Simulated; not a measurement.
# Ga chain started as a strip of triangles: one chain at several levels of theory

Wanted: the relaxed geometry and the open channels of the Ga chain started as a strip of triangles, by several methods.

Calculated with an electronic-structure code; DFT PBE, plane waves, PAW; relaxation of a chain's period, in the first sound run; inputs show where later runs differ.

This is a report of a sequence of runs, with most program output left out.

## Step 1: The structure

The cell holds 2 atoms: 2 Ga. Its edges and angles: a = 9.000 Å, b = 7.500 Å, c = 2.388 Å, α = 90.0°, β = 90.0°, γ = 90.0°. Vacuum lies along a and b. The structure's axis is c.

## Step 2: Relaxation of atoms and period, level PBE, cutoff 420 eV

Band widths follow the bond lengths, so the chain is relaxed first. The atoms and the third cell vector are free; the box across stays fixed as vacuum. Moments are seeded so that a magnetic state can form if it lies lower. A Fermi-Dirac smearing is set since the result may be a metal. The pressure printed is a third of the stress's trace over the whole box, vacuum included; only the stress along the axis is relaxed.

input.yaml

```yaml
crystal:
  lattice:
    - [9.0, 0.0, 0.0]
    - [0.0, 7.5, 0.0]
    - [0.0, 0.0, 2.38754]
  atoms:
    - { symbol: Ga, position: [0.386675556, 0.5, 0.0], spin: 0.5 }
    - { symbol: Ga, position: [0.613324444, 0.5, 0.5], spin: 0.5 }
magnetization:
  spin_polarized: true
kpoints:
  mp_grid: { grid: [1, 1, 34] }
scf:
  occupations: { method: fermi_dirac, width: 0.05 }
hamiltonian:
  xc: pbe
relax:
  cell: { fix: [a, b, alpha, beta, gamma] }
  max_steps: 60
```

Command:

```sh
$ dft run input.yaml --threads 4 --pin off --max-ram 8192MiB --backend cpu --events-out ev --progress --plain --runs-dir out
```

It took 46 s on 4 threads of AMD EPYC 7R43, shared host; peak memory 0.48 GiB; 86 s of CPU time.

Relaxation path:

```
step  energy less that of the first step (eV)  largest force component (eV/Å)  pressure (GPa)  volume (Å³)
   1                                   0.0000                          2.7219            2.86       161.16
   2                                  -0.3280                          1.1983            1.45       162.83
   3                                  -0.4640                          0.5604            0.81       165.25
   4                                  -0.5113                          0.0270            0.00       168.70
   5                                  -0.5115                          0.0078           -0.04       168.95
  6*                                  -0.5119                          0.0077           -0.04       168.95
```

Relaxation steps marked * repeat the geometry before them on a plane-wave basis chosen anew for their cell, so energy and pressure can jump there.

Forces are held to the 8 operations that the run works with; a distortion that breaks them can't arise in this run.

```
cell as run  before  after  change
      c (Å)   2.388  2.503  +4.8 %
```

The atoms that moved most (Å, along periodic axes as changes of fractional coordinates times the final cell, across vacuum about the mean position):

```
atom      dx     dy     dz  length
 Ga1  -0.209  0.000  0.000   0.209
 Ga2   0.209  0.000  0.000   0.209
```

Final coordinates:

```xyz
2
Lattice="9.0000 0.0000 0.0000 0.0000 7.5000 0.0000 0.0000 0.0000 2.5030" Properties=species:S:1:pos:R:3
Ga    3.2709    3.7500    0.0000
Ga    5.7291    3.7500    1.2515
```

This step gave:

```
energy at zero smearing    : -7564.6741 eV
cell length along the wire : 2.503 Å
```

The cell's length comes to 2.503 Å with no moment.

## Step 3: Bands of the perfect wire, level PBE, cutoff 420 eV

This step: DFT PBE, plane waves, PAW; channels and complex bands of a perfect chain.

At the relaxed period the Bloch states of the perfect chain are found at each energy: those that move forward count the open channels, and those that decay describe how a disturbance dies away inside the wire itself. An energy step of 0.035 eV is under the 0.039 eV that the program asks for its thermal average at 300 K.

input.yaml

```yaml
crystal:
  lattice:
    - [9.0, 0.0, 0.0]
    - [0.0, 7.5, 0.0]
    - [0.0, 0.0, 2.5029836575]
  atoms:
    - { symbol: Ga, position: [0.363432274, 0.5, 0.0] }
    - { symbol: Ga, position: [0.636567726, 0.5, 0.5] }
kpoints:
  mp_grid: { grid: [1, 1, 32] }
  band_path: { path: ["Γ", Z], npoints: 60 }
scf:
  occupations: { method: fermi_dirac, width: 0.05 }
hamiltonian:
  xc: pbe
output:
  transmission:
    e_range: [-2, 2]
    de: 0.035
    kmesh: [1, 1]
    reduced_basis: true
    leads: [[0, 0]]
  dos: { projected: true, e_range: [-6, 4] }
  write_potential: true
  write_density: true
  volumetric_format: npy
  elf: true
```

The job ended after 2.9 min (4 threads; peak memory 0.83 GiB).

Numbers from this step:

| Quantity | Value |
| --- | --- |
| energy at zero smearing | -7564.6699 eV |
| channels at the energy nearest the Fermi level, one spin | 4 |
| conductance of the lead as this run defines it | 4.000 G₀ |
| band gap | 0 eV |

Table of open channels of the lead, one spin by energy, zero at the Fermi level:

```
energy (eV)  open channels of the lead, one spin
     -2.000                                    2
     -1.790                                    2
     -1.615                                    2
     -1.405                                    0
     -1.195                                    0
     -0.985                                    2
     -0.810                                    4
     -0.600                                    4
     -0.390                                    4
     -0.215                                    4
     -0.005                                    4
      0.205                                    4
      0.415                                    4
      0.590                                    4
      0.800                                    4
      1.010                                    4
      1.185                                    4
      1.395                                    5
      1.605                                    5
      1.815                                    5
```

The slowest values at each energy, most degenerate partners merged, listed up to 1.5 1/Å. The Im kz of the slowest decaying states by energy, zero at the Fermi level:

```
energy (eV)  decay 1 (Å⁻¹)  decay 2 (Å⁻¹)  decay 3 (Å⁻¹)  decay 4 (Å⁻¹)
     -2.000          0.450          0.455          0.861           1.17
     -1.790          0.393          0.397          0.834           1.15
     -1.615          0.338          0.341          0.811           1.13
     -1.405         0.0134          0.256          0.257          0.782
     -1.195         0.0252          0.126          0.130          0.752
     -0.985         0.0128          0.720           1.05           1.15
     -0.810          0.691           1.03           1.13           1.17
     -0.600          0.656          1.000           1.10           1.15
     -0.390          0.618          0.971           1.08           1.12
     -0.215          0.584          0.947           1.06           1.10
     -0.005          0.540          0.916           1.03           1.08
      0.205          0.492          0.885           1.01           1.05
      0.415          0.439          0.853          0.981           1.03
      0.590          0.388          0.825          0.958           1.01
      0.800          0.316          0.790          0.929          0.978
      1.010          0.221          0.753          0.899          0.950
      1.185         0.0770          0.721          0.873          0.926
      1.395          0.681          0.841          0.896           1.00
      1.605          0.639          0.807          0.866          0.973
      1.815          0.593          0.772          0.834          0.945
```

The electronic bands at the labelled points (eV, zero at the Fermi level):

```
  point  band 11  band 12  band 13  band 14  band 15  band 16  band 17
      Γ    -8.83    -5.87    -1.13    -1.12     1.21     3.13     4.02
halfway    -7.35    -4.45     0.47     0.52     2.76     4.59     5.04
      Z    -2.69    -2.69     0.11     0.11     4.63     4.63     5.09
```

ELF in the ca plane at fractional y = 0.500, with atoms of Ga within 0.2 Å of it. It is the smooth field of the valence electrons, not physical close to the nuclei.

Ten even steps from '0' (0.00) to '9' (0.60), each cell a mean:
```
0000000000000
1111111111111
2233444444332
4456778877654
7788999999887
9998776677899
9976544445679
9765310013567
8653204402356
8654311113456
7765443344567
6666655556666
4455666666554
2234567765432
2013557755310
3013568865310
2345679976543
5566899998665
8889988889988
9988765567889
6655433334556
3222211112222
0000000000000
0000000000000
```
Columns run along c (2.5 Å), rows up along a (9.0 Å). Atoms in or near the plane, at fractional coordinates: Ga at (0.00, 0.36), Ga at (0.50, 0.64).

Valence density in the ca plane at fractional y = 0.500, with atoms of Ga within 0.2 Å of it. It is the smooth field of the valence electrons, not physical close to the nuclei.

Values in e/Å³, 24 rows by 13 columns, each cell a mean:
```
 0  0  0  0  0  0  0  0  0  0  0  0  0
 0  0  0  0  0  0  0  0  0  0  0  0  0
 0  0  0  0  0  0  0  0  0  0  0  0  0
 0  0  0  0  0  0  0  0  0  0  0  0  0
 0  0  0  0  0  0  0  0  0  0  0  0  0
 0  0  0  0  0  0  0  0  0  0  0  0  0
 0  0  0  0  1  1  1  1  1  1  0  0  0
 0  0  0  1  2  7 14 14  7  2  1  0  0
 0  0  1  1  5 19 42 42 19  5  1  1  0
 0  0  0  1  2  6 12 12  6  2  1  0  0
 0  0  0  0  1  1  1  1  1  1  0  0  0
 0  0  0  0  0  0  0  0  0  0  0  0  0
 0  0  0  0  0  0  0  0  0  0  0  0  0
 4  3  1  1  0  0  0  0  0  0  1  1  3
33 22  7  2  1  0  0  0  0  1  2  7 22
35 24  8  2  1  0  0  0  0  1  2  8 24
 4  3  1  1  0  0  0  0  0  0  1  1  3
 0  0  0  0  0  0  0  0  0  0  0  0  0
 0  0  0  0  0  0  0  0  0  0  0  0  0
 0  0  0  0  0  0  0  0  0  0  0  0  0
 0  0  0  0  0  0  0  0  0  0  0  0  0
 0  0  0  0  0  0  0  0  0  0  0  0  0
 0  0  0  0  0  0  0  0  0  0  0  0  0
 0  0  0  0  0  0  0  0  0  0  0  0  0
```
Columns run along c (2.5 Å), rows up along a (9.0 Å). Atoms in or near the plane, at fractional coordinates: Ga at (0.00, 0.36), Ga at (0.50, 0.64).

Electrostatic potential energy in the ca plane at fractional y = 0.500, with atoms of Ga within 0.2 Å of it. With pseudopotentials it is smooth inside the atoms' cores, unlike the true potential.

Values in eV, 24 rows by 13 columns, each cell a mean:
```
  3   3   3   3   3   3   3   3   3   3   3   3   3
  3   3   3   3   3   3   3   3   3   3   3   3   3
  3   3   3   3   3   3   3   3   3   3   3   3   3
  3   3   3   3   3   3   2   2   3   3   3   3   3
  2   2   2   2   1   1   1   1   1   1   2   2   2
  1   1   0  -1  -3  -4  -5  -5  -4  -3  -1   0   1
 -1  -2  -4  -9 -15 -18 -20 -20 -18 -15  -9  -4  -2
 -4  -5 -12 -20 -24 -24 -24 -24 -24 -24 -20 -12  -5
 -5  -7 -16 -23 -24 -24 -24 -24 -24 -24 -23 -16  -7
 -4  -5 -11 -20 -24 -24 -24 -24 -24 -24 -20 -11  -5
 -2  -2  -4  -9 -14 -17 -19 -19 -17 -14  -9  -4  -2
 -2  -3  -3  -3  -4  -5  -5  -5  -5  -4  -3  -3  -3
-12 -12  -9  -6  -4  -2  -2  -2  -2  -4  -6  -9 -12
-24 -23 -22 -18 -11  -5  -3  -3  -5 -11 -18 -22 -23
-24 -24 -24 -24 -19 -10  -5  -5 -10 -19 -24 -24 -24
-24 -24 -24 -24 -19 -10  -5  -5 -10 -19 -24 -24 -24
-24 -23 -22 -18 -11  -5  -2  -2  -5 -11 -18 -22 -23
-12 -11  -9  -5  -2  -1   0   0  -1  -2  -5  -9 -11
 -1  -1   0   0   1   2   2   2   2   1   0   0  -1
  2   2   2   2   3   3   3   3   3   3   2   2   2
  3   3   3   3   3   3   3   3   3   3   3   3   3
  3   3   3   3   3   3   3   3   3   3   3   3   3
  3   3   3   3   3   3   3   3   3   3   3   3   3
  3   3   3   3   3   3   3   3   3   3   3   3   3
```
Columns run along c (2.5 Å; values clipped at the 3rd and 97th percentile), rows up along a (9.0 Å). Atoms in or near the plane, at fractional coordinates: Ga at (0.00, 0.36), Ga at (0.50, 0.64).

By hand: the program gives 4.5915 × 10^14 S/m² over the cell's cross-section of 67.50 Å² = 6.750 × 10^-19 m², so one cell conducts 3.099 × 10^-4 S. Divided by G0 = 2e²/h = 7.748 × 10^-5 S this is 4.00 G0, a resistance of 3.23 kΩ.

At the computed energy nearest the Fermi level there are 4 channels a spin, and the thermal average gives 4.00 G₀.

## Step 4: Relaxation of atoms and period

This step: DFT RPBE, plane waves, PAW; relaxation of a chain's period.

The relaxation is repeated under another functional. RPBE strengthens the exchange enhancement and tends to longer, weaker bonds than PBE.

input.yaml

```yaml
crystal:
  lattice:
    - [9.0, 0.0, 0.0]
    - [0.0, 7.5, 0.0]
    - [0.0, 0.0, 2.38754]
  atoms:
    - { symbol: Ga, position: [0.386675556, 0.5, 0.0], spin: 0.5 }
    - { symbol: Ga, position: [0.613324444, 0.5, 0.5], spin: 0.5 }
magnetization:
  spin_polarized: true
kpoints:
  mp_grid: { grid: [1, 1, 34] }
scf:
  occupations: { method: fermi_dirac, width: 0.05 }
hamiltonian:
  xc: rpbe
relax:
  cell: { fix: [a, b, alpha, beta, gamma] }
  max_steps: 60
```

The job ended after 62 s (4 threads; peak memory 0.5 GiB).

Step by step:

```
step  energy less that of the first step (eV)  largest force component (eV/Å)  pressure (GPa)  volume (Å³)
   1                                   0.0000                          2.9133            3.24       161.16
   2                                  -0.3867                          1.2893            1.68       163.53
   3                                  -0.5572                          0.5703            0.88       167.00
   4                                  -0.6123                          0.1250            0.09       171.15
   5                                  -0.6156                          0.0744            0.04       171.84
   6                                  -0.6176                          0.0079           -0.06       173.11
  7*                                  -0.6183                          0.0081           -0.06       173.11
```

Relaxation steps marked * repeat the geometry before them on a plane-wave basis chosen anew for their cell, so energy and pressure can jump there.

The run keeps the 8 symmetry operations that it works with, so distortions that break them were not tested.

```
cell as run  before  after  change
      c (Å)   2.388  2.565  +7.4 %
```

The atoms that moved most (Å, along periodic axes as changes of fractional coordinates times the final cell, across vacuum about the mean position):

```
atom      dx     dy     dz  length
 Ga1  -0.252  0.000  0.000   0.252
 Ga2   0.252  0.000  0.000   0.252
```

The relaxed structure:

```
Ga
1.0
     9.00000    0.00000    0.00000
     0.00000    7.50000    0.00000
     0.00000    0.00000    2.56461
Ga
2
Direct
  0.35873 0.50000 0.00000
  0.64127 0.50000 0.50000
```

The cell's length comes to 2.565 Å, +2.5 % against the first run, with no moment.

The cell grew by 7.4 % in its periodic edges. First to last step the energy falls by 0.618 eV, across changes of basis; the largest move, 0.25 Å, is that of Ga1 and 1 other atom alike.

## Step 5: The wire at its relaxed period, level RPBE, cutoff 420 eV

This step: DFT RPBE, plane waves, PAW; channels and complex bands of a perfect chain.

The channels are counted again under RPBE, at the period that it gave.

input.yaml

```yaml
crystal:
  lattice:
    - [9.0, 0.0, 0.0]
    - [0.0, 7.5, 0.0]
    - [0.0, 0.0, 2.5646092978]
  atoms:
    - { symbol: Ga, position: [0.358728886, 0.5, 0.0] }
    - { symbol: Ga, position: [0.641271114, 0.5, 0.5] }
kpoints:
  mp_grid: { grid: [1, 1, 32] }
  band_path: { path: ["Γ", Z], npoints: 60 }
scf:
  occupations: { method: fermi_dirac, width: 0.05 }
hamiltonian:
  xc: rpbe
output:
  transmission:
    e_range: [-2, 2]
    de: 0.035
    kmesh: [1, 1]
    reduced_basis: true
    leads: [[0, 0]]
  dos: { projected: true, e_range: [-6, 4] }
```

It took 2.6 min on 4 threads; peak memory 0.82 GiB; 4.3 min of CPU time.

At the computed energy nearest the Fermi level there are 4 channels a spin, and the thermal average gives 4.00 G₀.

## Step 6: The relaxed wire

This step: DFT PBEsol, plane waves, PAW; relaxation of a chain's period.

The relaxation is repeated under another functional. PBEsol weakens PBE's gradient terms and usually lands between LDA and PBE.

input.yaml

```yaml
crystal:
  lattice:
    - [9.0, 0.0, 0.0]
    - [0.0, 7.5, 0.0]
    - [0.0, 0.0, 2.38754]
  atoms:
    - { symbol: Ga, position: [0.386675556, 0.5, 0.0], spin: 0.5 }
    - { symbol: Ga, position: [0.613324444, 0.5, 0.5], spin: 0.5 }
magnetization:
  spin_polarized: true
kpoints:
  mp_grid: { grid: [1, 1, 34] }
scf:
  occupations: { method: fermi_dirac, width: 0.05 }
hamiltonian:
  xc: pbesol
relax:
  cell: { fix: [a, b, alpha, beta, gamma] }
  max_steps: 60
```

Elapsed: 56 s, on 4 threads; peak memory 0.51 GiB; 86 s of CPU time.

The steps of the relaxation:

```
step  energy less that of the first step (eV)  largest force component (eV/Å)  pressure (GPa)  volume (Å³)
   1                                   0.0000                          2.4082            2.24       161.16
   2                                  -0.2492                          1.0580            1.02       161.65
   3                                  -0.3404                          0.5722            0.49       162.09
   4                                  -0.3839                          0.0466           -0.02       162.16
   5                                  -0.3842                          0.0003           -0.06       162.17
   6                                  -0.3842                          0.0001           -0.06       162.19
  7*                                  -0.3842                          0.0001           -0.06       162.19
```

Relaxation steps marked * repeat the geometry before them on a plane-wave basis chosen anew for their cell, so energy and pressure can jump there.

The run keeps the 8 symmetry operations that it works with, so distortions that break them were not tested.

```
cell as run  before  after  change
      c (Å)   2.388  2.403  +0.6 %
```

The atoms that moved most (Å, along periodic axes as changes of fractional coordinates times the final cell, across vacuum about the mean position):

```
atom      dx     dy     dz  length
 Ga1  -0.205  0.000  0.000   0.205
 Ga2   0.205  0.000  0.000   0.205
```

The relaxed structure:

```xyz
2
Lattice="9.0000 0.0000 0.0000 0.0000 7.5000 0.0000 0.0000 0.0000 2.4028" Properties=species:S:1:pos:R:3
Ga    3.2753    3.7500    0.0000
Ga    5.7247    3.7500    1.2014
```

The cell's length comes to 2.403 Å, -4.0 % against the first run, with no moment.

The cell grew by 0.6 % in its periodic edges. First to last step the energy falls by 0.384 eV, across changes of basis; the largest move, 0.20 Å, is that of Ga1 and 1 other atom alike.

(Continued in part 2 of 3.)

[Logs are printed without paths, hosts, clocks, repeated set-up lines and the standing remarks that a program may print on its own settings, such as how far it seeks lower states.]

[Hosts, paths, dates, database ids (printed as entryN), source tags and the programs' standing remarks are cut or masked in the printed files.]
